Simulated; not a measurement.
# One crystal, many levels of theory: Ge3H (hydrogen-terminated (111) film, 6 layers)

Wanted: a ladder of band gaps for Ge3H (hydrogen-terminated (111) film, 6 layers), from density functionals to G0W0.

Method: density functionals, hybrids and G0W0, plane waves, PAW.

## (1) The structure

The cell holds 8 atoms: 6 Ge and 2 H. Cell: a = 4.001 Å, b = 4.001 Å, c = 43.900 Å, α = 90.0°, β = 90.0°, γ = 120.0°. It derives from Ge. Vacuum lies along c.

The structure was relaxed with PBEsol (ions only). The runs that relaxed it are not among those shown. The Coulomb interaction is cut off across the vacuum.

The logs state that the PAW files were generated under PBE.

## (2) PBEsol on the 6×6×1 mesh

Levels along a band path and on the mesh show where this functional puts the band edges.

This step: DFT, PBEsol, plane waves, PAW; PAW set soft_1.

The input, input.yaml:

```yaml
crystal:
  lattice:
    - [4.000810168, 0.0, 0.0]
    - [-2.000405084, 3.4648032412, 0.0]
    - [0.0, 0.0, 43.9]
  atoms:
    - { symbol: Ge, position: [0.3333333333, 0.6666666667, 0.4172375735] }
    - { symbol: Ge, position: [0.0, 0.0, 0.4350418714] }
    - { symbol: Ge, position: [0.0, 0.0, 0.4906877704] }
    - { symbol: Ge, position: [0.6666666667, 0.3333333333, 0.5093122296] }
    - { symbol: Ge, position: [0.6666666667, 0.3333333333, 0.5649581286] }
    - { symbol: Ge, position: [0.3333333333, 0.6666666667, 0.5827624265] }
    - { symbol: H, position: [0.3333333333, 0.6666666667, 0.3818705692] }
    - { symbol: H, position: [0.3333333333, 0.6666666667, 0.6181294308] }
  periodic: [true, true, false]
kpoints:
  mp_grid: { grid: [6, 6, 1] }
  band_path:
    path:
      - [0, 0, 0]
      - [0.5, 0, 0]
      - [0.3333333333333, 0.3333333333333, 0]
      - [0, 0, 0]
    npoints: 10
hamiltonian:
  xc: pbesol
  pseudopotentials: { kind: paw, paw: { folder: soft_1 }, xc_functional: pbe }
scf:
  occupations: { method: fermi_dirac, width: 0.02 }
  n_extra_bands: 6
output:
  eigenvalues: true
  forces: true
  stress: true
  write_density: true
  write_potential: true
  elf: true
  volumetric_format: npy
```

Run with:

```
dft run input.yaml --threads 3 --pin off --max-ram 92160MiB --backend cuda --events-out ev --progress --plain --runs-dir out --devices 1 --max-vram 13GiB
```

Numbers of over 12 decimals in the logs are rounded to 6 here.

Log:

```text
scf.n_extra_bands = 6 over 43 filled bands (N_el = 86.0): the run solves 49 bands
GPUs: using 1 of 1 available (devices: 1).
Engine: dft, x86_64-unknown-linux-gnu
Pseudopotentials: kind: paw
Pseudopotential: Ge, paw, valence charge 14, recommended cutoff 420 eV (normal), soft_1/Ge.paw
Pseudopotential: H, paw, valence charge 1, recommended cutoff 420 eV (normal), soft_1/H.paw
Functional definition: PBEsol
  exchange = pbesol_x
  correlation = pbesol_c
device memory: the entry about to start is reckoned to put 6.1 GiB on a device that reports 42.3 GiB free (of which the cap on the GPU budget leaves the run 13.0 GiB)
GPU FFT provider: cuFFT
GPU libraries: cuBLAS 13.8.2, cuFFT 12.4.0, cuSOLVER 12.3.4
Crystal: 8 atoms, lattice volume = 608.543 Å³
Basis set: ecut = 420 eV, 11979 PW (Γ), exchange–correlation on 54×54×600 points (8 copies of the dense FFT grid, shifted against one another)
Bands: 49, of which v1, the nominal top of the filled ones, is band 43 counted from 1 (42 counted from 0)
Symmetry: 12 space group operations
Space group: P-3m1 (ITA 164), of the structure as read, at distance tolerance 8.5e-5 Å
k-points: 7 of 36
Non-local potential: Ge, projectors of the file, l = 0: 2, l = 1: 2, l = 2: 3, l = 3: 1
Non-local potential: H, projectors of the file, l = 0: 2, l = 1: 1
PAW form: soft (Blöchl's): semilocal exchange-correlation on the pseudo side does not see the compensation charge
PAW frozen core: Ge, regenerated for the run's functional, and the local potential with it (the file was generated under x = pbe(κ = 0.804, μ = 0.219515), c = pbe(β = 0.066725))
PAW one-centre angular grid: Ge, 590 points (default); XC on 64 Gauss nodes
PAW one-centre angular grid: H, 110 points (default); XC on 64 Gauss nodes
Initial density: superposition of atomic densities (neutral atoms: chi_scale 0, normalization atom)
Initial wavefunctions: pseudopotential atomic-orbital guess
GPU buffer pool allocated for 218700 grid points (all kernels)
GPU transforms: local potential and band sums: pruned to the plane-wave sphere, on 27×27×300
Functional: x = pbesol(κ = 0.804, μ = 0.123457), c = pbesol(β = 0.046)
iter 1 solved again at ethr=3.05e-3 eV; its pass at ethr=3.10e-3 eV (dr2=2.63e0 eV) is discarded
SCF iter   1: F=—  HF=-25552.328916 eV  |F-HF|=—  |Δ(HF+E_count)|=         —  Δρ=2.26e-2  dr2=2.61e0  ethr=3.05e-3  ⟨swp⟩=1.0  Hψ=2031  notcnv=0
preconditioner: auto → Resta (q_TF=auto, 1.969 Å⁻¹)  ε∞=1.4  [insulator: Δε(μ)=0.567 eV  Ē_g=21.408 eV  σ=0.020 eV  W_gap=1.00  n_scr=92 (ndim 8)  ℏωp=14.0 eV  f_vac=0.721  D(μ)=0.00/eV (n_scr^D=0)  ε∞_Penn≈1.4  vacuum switching on, ρ_ref=3.3e-2 e/Å³]
SCF iter   2: F=—  HF=-25551.790521 eV  |F-HF|=—  |Δ(HF+E_count)|=   5.38e-1  Δρ=1.03e-2  dr2=5.26e-1  ethr=3.04e-3  ⟨swp⟩=3.4  Hψ=474  notcnv=0
SCF iter   3: F=—  HF=-25551.709422 eV  |F-HF|=—  |Δ(HF+E_count)|=   8.11e-2  Δρ=2.22e-3  dr2=2.09e-1  ethr=6.12e-4  ⟨swp⟩=4.9  Hψ=590  notcnv=0  defer=7
SCF iter   4: F=—  HF=-25551.676327 eV  |F-HF|=—  |Δ(HF+E_count)|=   3.31e-2  Δρ=9.81e-4  dr2=9.53e-3  ethr=2.43e-4  ⟨swp⟩=4.1  Hψ=528  notcnv=0  defer=12
SCF iter   5: F=—  HF=-25551.675944 eV  |F-HF|=—  |Δ(HF+E_count)|=   3.83e-4  Δρ=3.54e-4  dr2=2.87e-4  ethr=1.11e-5  ⟨swp⟩=3.1  Hψ=514  notcnv=0  defer=12
SCF iter   6: F=—  HF=-25551.676112 eV  |F-HF|=—  |Δ(HF+E_count)|=   1.67e-4  Δρ=6.64e-5  dr2=2.11e-5  ethr=3.33e-7  ⟨swp⟩=3.0  Hψ=667  notcnv=0  defer=12
SCF iter   7: F=—  HF=-25551.676238 eV  |F-HF|=—  |Δ(HF+E_count)|=   1.26e-4  Δρ=1.33e-5  dr2=7.82e-7  ethr=2.45e-8  ⟨swp⟩=2.7  Hψ=646  notcnv=0  defer=12
SCF iter   8: F=-25551.676238 eV  HF=-25551.676238 eV  |F-HF|=3.89e-8  |Δ(HF+E_count)|=   4.39e-7  Δρ=3.76e-6  dr2=8.61e-8  ethr=1.16e-10  ⟨swp⟩=23.3  Hψ=3904  notcnv=0
SCF 1 converged in 8 iterations: F = -25551.676238 eV  dr2 = 8.61e-8
[...]
device memory: the entry about to start is reckoned to put 4.3 GiB on a device that reports 40.8 GiB free (of which the cap on the GPU budget leaves the run 13.0 GiB)
NSCF: frozen V_eff on 31 k-points
WARN: The output density's exchange-correlation potential varies sharply where the density is thin. Do not read a vacuum level from v_tot or v_xc, or from such a field of the output density. On a cell that repeats whose density bears no net charge and no dipole along the vacuum's axis use v_es (v_loc + v_h of the components); under efield.dipole_correction with no amplitude use v_es + v_field, which holds any externa [...]
SCF converged after 8 iterations
Free energy (F): -25551.676238 eV
Harris-Foulkes:  -25551.676238 eV  (|F-HF|=3.89e-8)
Internal energy: -25551.676238 eV  (E = F + TS)
E sigma→0 (E₀):  -25551.676238 eV
Entropy (-TS):   -0.000000 eV (-0.000 meV/atom)
Fermi energy:    -4.154057 eV
--- Per-component energies (eV) ---
  E_band       = -1984.553805
  E_kinetic    = 582.813236
  E_local      = -388207.549408  (includes V_loc(G=0)·N_el)
  E_nonlocal   = 1320.705977
  E_hartree    = 193244.676781
  E_xc         = -442.535334
  E_vxc        = -411.817271  (∫ρ·V_xc dr)
  E_paw        = -11839.149628  (= ΣΔE_a)
  E_vpaw       = -1758.056244  (= ΣTr[D̂ρ^β])
  E_aug_tail   = -0.001680  (compensation charges beyond the density's cutoff)
  E_ewald      = 179783.856191
  E_core_change = 5.507627  (= ΣΔE_core)
  E_smearing   = -0.000000  (= −TS)
  E_closure    = 0.000000  (closes the sum)
  Σ components = -25551.676238   (vs F -25551.676238, Δ=0.00e0)
--- Forces (eV/Å), atoms counted from 1 ---
  atom   1  Ge    -0.00000000     0.00000000     0.00170509
  atom   2  Ge     0.00000000    -0.00000000     0.00725270
  atom   3  Ge     0.00000000     0.00000000    -0.00582513
  atom   4  Ge     0.00000000    -0.00000000     0.00582513
  atom   5  Ge    -0.00000000     0.00000000    -0.00725270
  atom   6  Ge    -0.00000000    -0.00000000    -0.00170509
  atom   7  H      0.00000000    -0.00000000    -0.00397850
  atom   8  H      0.00000000     0.00000000     0.00397850
  max |Σ_I F_I| component: 1.85e-17 eV/Å
--- 2D stress c σ (N/m, compression-positive) ---
        0.367624       0.000000       0.000000
        0.000000       0.367624       0.000000
        0.000000       0.000000       0.000000
  P = ½ c Tr σ = 0.3676 N/m
--- Band table (eV; the first three rows and the last of 7) ---
  k-point 0: bands = [... 39 lower, -4.9652, -4.9652, -4.4001, -4.4001, -3.9219, -3.5613, -3.5205, -1.4739, ... 2 higher]
  k-point 1: bands = [... 39 lower, -5.9979, -5.5896, -5.4892, -4.8576, -2.6155, -2.5112, -2.3987, -1.5101 (-1.5101°), ... 2 higher]
  k-point 2: bands = [... 39 lower, -6.7629, -6.2274, -6.0905, -5.5646, -3.2090, -3.0231, -2.7036, -1.8395, ... 2 higher]
  k-point 6: bands = [... 39 lower, -8.1006, -7.5097, -6.7625, -6.7625, -1.9700, -1.9700, -1.7983, 0.0300, ... 2 higher]
  ° read free of the cell's end (the report's vacuum.weakly_bound_levels)
```

Run time: 14 s. Hardware: 1 × NVIDIA H100 80GB HBM3 (shared by 6 runs) with 3 threads of AMD EPYC 7R13 (Zen 3), shared host; peak memory 1.1 GiB.

Reading the cycles: dr2 is the Hartree energy of the density residual (eV), the measure of convergence; HF is the Harris–Foulkes estimate of the energy, which meets the free energy F at convergence.

This step gave:

```yaml
filled_bands: 43
gap: 0.4783 eV
valence_top_at: Γ
conduction_bottom_at: Γ
least_direct_gap: 0.4783 eV
cell_height: 43.90 Å
thickness_between_outer_atoms: 10.37 Å
ionisation_potential_top_face: 4.400 eV
electron_affinity_top_face: 3.922 eV
```

Over mesh and path the gap is 0.478 eV, direct, at k = Γ. The program's warnings for this run: xc potential rough in thin density.

## (3) PBEsol+SOC on the 6×6×1 mesh

This run has two-component orbitals with spin-orbit coupling.

This step: DFT, PBEsol with spin-orbit coupling, plane waves, PAW; PAW set soft_1.

Changes to input.yaml since step 2:

```diff
@@ -18,14 +18,13 @@
   band_path:
-    path:
-      - [0, 0, 0]
-      - [0.5, 0, 0]
-      - [0.3333333333333, 0.3333333333333, 0]
-      - [0, 0, 0]
-    npoints: 10
+    path: [[0.0, 0.0, 0.0], [0.5, 0.0, 0.0], [0.3333333333, 0.3333333333, 0.0]]
+    npoints: 1
 hamiltonian:
   xc: pbesol
-  pseudopotentials: { kind: paw, paw: { folder: soft_1 }, xc_functional: pbe }
+  pseudopotentials: { kind: paw_fr, paw: { folder: soft_1 }, xc_functional: pbe }
 scf:
   occupations: { method: fermi_dirac, width: 0.02 }
-  n_extra_bands: 6
+  n_extra_bands: 12
+magnetization:
+  noncollinear: true
+  spin_orbit: true
 output:
@@ -34,5 +33 @@
   stress: true
-  write_density: true
-  write_potential: true
-  elf: true
-  volumetric_format: npy
```

Log:

```text
[...]
GPUs: using 1 of 1 available (devices: 1).
[...]
non-collinear run that drives no moment, with spin-orbit: no starting moment large enough to seed its density (crystal.atoms[].spin), no starting occupations that ask for one, no magnetisation constraint and no magnetic field, so the semilocal B_xc is pinned to zero
[...]
GPU FFT provider: cuFFT
GPU libraries: cuBLAS 13.8.2, cuFFT 12.4.0, cuSOLVER 12.3.4
Crystal: 8 atoms, lattice volume = 608.543 Å³
Basis set: ecut = 420 eV, 11979 PW (Γ), exchange–correlation on 54×54×600 points (8 copies of the dense FFT grid, shifted against one another)
Bands: 98, of which v1, the nominal top of the filled ones, is band 86 counted from 1 (85 counted from 0)
Symmetry: 12 space group operations + 12 with time reversal
[...]
k-points: 7 of 36
[...]
atom   5  Ge     0.00000000     0.00000000    -0.00738842
  atom   6  Ge     0.00000000    -0.00000000    -0.00148333
  atom   7  H      0.00000000    -0.00000000    -0.00222575
  atom   8  H      0.00000000     0.00000000     0.00222575
  max |Σ_I F_I| component: 1.85e-17 eV/Å
--- 2D stress c σ (N/m, compression-positive) ---
        0.348515       0.000000       0.000000
        0.000000       0.348515       0.000000
        0.000000       0.000000       0.000000
  P = ½ c Tr σ = 0.3485 N/m
--- Band table (eV; the first three rows and the last of 7) ---
  k-point 0: bands = [... 82 lower, -4.4906, -4.4906, -4.3024, -4.3024, -3.9201, -3.9201, -3.5604, -3.5604, ... 8 higher]
  k-point 1: bands = [... 82 lower, -5.4831, -5.4831, -4.8521, -4.8521, -2.6159, -2.6159, -2.5109, -2.5109, ... 8 higher]
  k-point 2: bands = [... 82 lower, -6.0967, -6.0967, -5.5557, -5.5557, -3.2076, -3.2076, -3.0219, -3.0219, ... 8 higher]
  k-point 6: bands = [... 82 lower, -6.7641, -6.7641, -6.7601, -6.7601, -1.9748, -1.9748, -1.9652, -1.9652, ... 8 higher]
  ° read free of the cell's end (the report's vacuum.weakly_bound_levels)
[key lines of the parts left out:]
SCF converged after 8 iterations
Magnetization: |M| = 0.0000 μB,  M = (+0.0000, +0.0000, +0.0000) μB
Free energy (F): -25552.241041 eV
Fermi energy:    -4.111280 eV
```

It took 15 s on 1 × NVIDIA H100 80GB HBM3 (shared by 6 runs) with 3 threads; peak memory 1.2 GiB.

This step gave:

- gap: 0.3823 eV
- valence top at: Γ
- conduction bottom at: Γ
- least direct gap: 0.3823 eV
- cell height: 43.90 Å
- thickness between outer atoms: 10.37 Å
- ionisation potential (top face): 4.302 eV
- electron affinity (top face): 3.920 eV

Over mesh and listed points the gap is 0.382 eV, direct, at k = Γ. PBEsol+SOC against PBEsol: 0.382 − 0.478 = −0.096 eV, with the same mesh, set of files (read in its fully relativistic form for the spin-orbit run) and cutoff, and both edges at the same k points. The spin-orbit run sees mesh and listed points alone, so its gap is an upper bound: the coupling can move an edge off these points, and the change over the zone, its sign included where it is small, is not known.

## (4) HSE06 on the 6×6×1 mesh

HSE06 mixes in a quarter of exact exchange at short range.

This step: DFT, HSE06, plane waves, PAW; PAW set soft_1.

Changes to input.yaml since step 3:

```diff
@@ -21,13 +21,8 @@
 hamiltonian:
-  xc: pbesol
-  pseudopotentials: { kind: paw_fr, paw: { folder: soft_1 }, xc_functional: pbe }
+  xc: hse06
+  pseudopotentials: { kind: paw, paw: { folder: soft_1 } }
 scf:
-  occupations: { method: fermi_dirac, width: 0.02 }
-  n_extra_bands: 12
-magnetization:
-  noncollinear: true
-  spin_orbit: true
+  occupations: { method: fixed }
+  n_extra_bands: 6
 output:
   eigenvalues: true
-  forces: true
-  stress: true
```

Log:

```text
[...]
GPUs: using 1 of 1 available (devices: 1).
[...]
davidson cushion auto → on  (no smearing: the cushion is to keep the highest requested band from converging to the state above it; pin scf.eigensolver.cushion to override)
[...]
GPU FFT provider: cuFFT
GPU libraries: cuBLAS 13.8.2, cuFFT 12.4.0, cuSOLVER 12.3.4
Crystal: 8 atoms, lattice volume = 608.543 Å³
Basis set: ecut = 420 eV, 11979 PW (Γ)
[...]
k-point 0: bands = [... 39 lower, -5.3650, -5.3650, -4.7570, -4.7570, -3.5649, -3.1836, -3.0426, -1.1494, ... 2 higher]
  k-point 1: bands = [... 39 lower, -6.4863, -6.0642, -5.9268, -5.2443, -2.2131, -2.1738, -2.0230, -1.0797, ... 2 higher]
  k-point 2: bands = [... 39 lower, -7.3277, -6.7362, -6.5919, -6.0153, -2.9250, -2.6592, -2.3697, -1.4443, ... 2 higher]
  k-point 6: bands = [... 39 lower, -8.9354, -8.2344, -7.3098, -7.3098, -1.5727, -1.5727, -1.4539, 0.4812, ... 2 higher]
  the weakly bound empty levels are not read free of the cell's end (exact_exchange)
[key lines of the parts left out:]
Free energy (F): -25806.522529 eV
Fermi energy:    -4.756963 eV
```

It took 53 s on 1 × NVIDIA H100 80GB HBM3 (shared by 6 runs) with 3 threads; peak memory 1.9 GiB.

Numbers from this step:

| Quantity | Value |
| --- | --- |
| gap | 1.192 eV |
| valence top at | Γ |
| conduction bottom at | Γ |
| least direct gap | 1.192 eV |
| ionisation potential (top face) | 4.757 eV |
| electron affinity (top face) | 3.565 eV |
| exact-exchange fraction | 0.25 |

Over mesh and listed points the gap is 1.192 eV, direct, at k = Γ. HSE06 against PBEsol: 1.192 − 0.478 = +0.714 eV, with the same mesh, files and cutoff, and both edges at the same k points.

## (5) G0W0@PBEsol, 6×6×1 mesh, 897 empty bands, screening to 75 eV, PAW set soft_1 files

G0W0 replaces the xc potential by a self-energy built once from the orbitals of the start. Levels are corrected in the window of bands that the input names, at points of the mesh.

This step: G0W0 on PBEsol, plane waves, PAW; PAW set soft_1.

Changes to input.yaml since step 4:

```diff
@@ -17,12 +17,13 @@
   mp_grid: { grid: [6, 6, 1] }
-  band_path:
-    path: [[0.0, 0.0, 0.0], [0.5, 0.0, 0.0], [0.3333333333, 0.3333333333, 0.0]]
-    npoints: 1
 hamiltonian:
-  xc: hse06
-  pseudopotentials: { kind: paw, paw: { folder: soft_1 } }
+  xc: pbesol
+  pseudopotentials: { kind: paw, paw: { folder: soft_1 }, xc_functional: pbe }
 scf:
   occupations: { method: fixed }
-  n_extra_bands: 6
-output:
-  eigenvalues: true
+  convergence: { dr2_threshold: 1.0e-10 }
+gw:
+  n_empty_bands: 897
+  ecut_chi: 75.0
+  qp_bands: [v2, c2]
+  qp_kpoints: band_edges
+  screening: { model: contour_deformation }
```

Log:

```text
GPUs: using 1 of 1 available (devices: 1).
[...]
GPU FFT provider: cuFFT
GPU libraries: cuBLAS 13.8.2, cuFFT 12.4.0, cuSOLVER 12.3.4
Crystal: 8 atoms, lattice volume = 608.543 Å³
Basis set: ecut = 420 eV, 11979 PW (Γ)
Bands: 52, of which v1, the nominal top of the filled ones, is band 43 counted from 1 (42 counted from 0)
Symmetry: 12 space group operations
[...]
k-points: 7 of 36
[...]
1    45     -2.5111    -8.8462    -3.6902   -12.8437  0.7175    -2.1952    -2.2039  root
[...]
6    42     -6.7624   -14.7569     1.6527   -12.7415  0.6970    -7.1387    -7.1251  root
     6    43     -6.7624   -14.7569     1.6527   -12.7415  0.6970    -7.1387    -7.1251  root
     6    44     -1.9699    -7.4466    -3.8938   -11.6308  0.7202    -1.6720    -1.6795  root
     6    45     -1.9699    -7.4466    -3.8938   -11.6308  0.7202    -1.6720    -1.6795  root
[key lines of the parts left out:]
SCF converged after 11 iterations
Free energy (F): -25551.676239 eV
Fermi energy:    -4.400045 eV
```

The job ended after 69 s (1 × NVIDIA H100 80GB HBM3 (shared by 6 runs) with 3 threads; peak memory 3.6 GiB).

This step gave:

```yaml
bands_summed: 940
plane_waves_in_the_screening_matrix: 871
g0w0_gap_over_the_corrected_points: 1.154 eV
k_of_the_valence_top: 0, 0, 0
k_of_the_conduction_bottom: 0, 0, 0
starting_gap_on_the_mesh: 0.4783 eV
z_at_the_valence_top: 0.7180
z_at_the_conduction_bottom: 0.7235
least_direct_g0w0_gap_over_the_corrected_points: 1.154 eV
```

Over 5 of 7 irreducible mesh points the G0W0 gap is 1.154 eV, direct, at k = Γ. The PBEsol gap of this run on the mesh is 0.478 eV. The two states that bound the G0W0 gap lie that far apart at the start, so the correction of the gap is 1.154 − 0.478 = +0.676 eV.

(Continued in part 2 of 2.)

[Paths, hosts, dates, memory and timing lines, banners, echoed tables and standing remarks are left out of the program output.]

[Logs are printed without paths, hosts, clocks, repeated set-up lines and the standing remarks that a program may print on its own settings, such as how far it seeks lower states.]

[Runs of the session that timed out or met a known fault of the program may be left out.]

[Cells called generated may have been cut or substituted from an entry of the Crystallography Open Database or the Materials Project.]

[Hosts, paths, dates, database ids (printed as entryN), source tags and the programs' standing remarks are cut or masked in the printed files.]
